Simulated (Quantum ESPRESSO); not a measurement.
Records of electronic-structure calculations.

## Work function and surface energy of Sr(111) against thickness

The cell holds 8 atoms: 8 Sr. Its edges and angles: a = 4.299 Å, b = 4.299 Å, c = 39.572 Å, α = 90.0°, β = 90.0°, γ = 60.0°. It derives from Sr. Vacuum lies along c.

```
CELL_PARAMETERS angstrom
4.29921 0.00000 0.00000
2.14960 3.72322 0.00000
0.00000 0.00000 39.57203
ATOMIC_POSITIONS crystal
Sr 0.66667 0.66667 0.18953
Sr 0.00000 0.00000 0.27823
Sr 0.33333 0.33333 0.36694
Sr 0.66667 0.66667 0.45565
Sr 0.00000 0.00000 0.54435
Sr 0.33333 0.33333 0.63306
Sr 0.66667 0.66667 0.72177
Sr 0.00000 0.00000 0.81047
```

| Item | Value |
| --- | --- |
| method | plane-wave DFT, PBE, GBRV ultrasoft pseudopotentials (and 1 further level or step) |
| program | Quantum ESPRESSO 7.5 |
| settings of one run | cutoff 40 Ry, smearing, Marzari-Vanderbilt smearing, smearing width 0.02 Ry, SCF threshold 1.00e-7, metal on, maxstep 100, builder fcc111, a 6.08, (3, 4, 5, 6, 7, 8) layers, vacuum 7.5, k 6, k2 6, gbrv-pbe-1.5 potentials, 6×6×1 k-mesh, assume isolated esm, esm bc bc1 |
| cost | 2 runs, 46 min in all on 4 MPI ranks of Arm Neoverse V1, shared host (the runs of this entry) |
| notes | The slabs are cut from the bulk at the tabulated lattice constant and not relaxed; the surface energy comes from a straight line through the energies of all but the thinnest slab. |
| work function of the thickest slab, PBE, GBRV ultrasoft | 2.68 eV |
| unrelaxed surface energy, PBE, GBRV ultrasoft | 0.33 J/m² |
| work function of the thickest slab, PBE, SG15 norm-conserving | 2.68 eV |
| unrelaxed surface energy, PBE, SG15 norm-conserving | 0.33 J/m² |

The thickest slab gives a work function of 2.68 eV and the series an unrelaxed surface energy of 0.33 J/m² (PBE, GBRV ultrasoft). The work function swings by 0.04 eV over 3 to 8 layers and by 0.00 eV over the last step; confined states crossing the Fermi level and the finite mesh both contribute.

[Logs are printed without paths, hosts, clocks, repeated set-up lines and the standing remarks that a program may print on its own settings, such as how far it seeks lower states.]

[Hosts, paths, dates, database ids (printed as entryN), source tags and the programs' standing remarks are cut or masked in the printed files.]

[Maps of the electrostatic potential energy from the unnamed code leave out the sawtooth potential of an applied field or a dipole correction, so their vacuum need not be flat; planar profiles and work functions include it.]
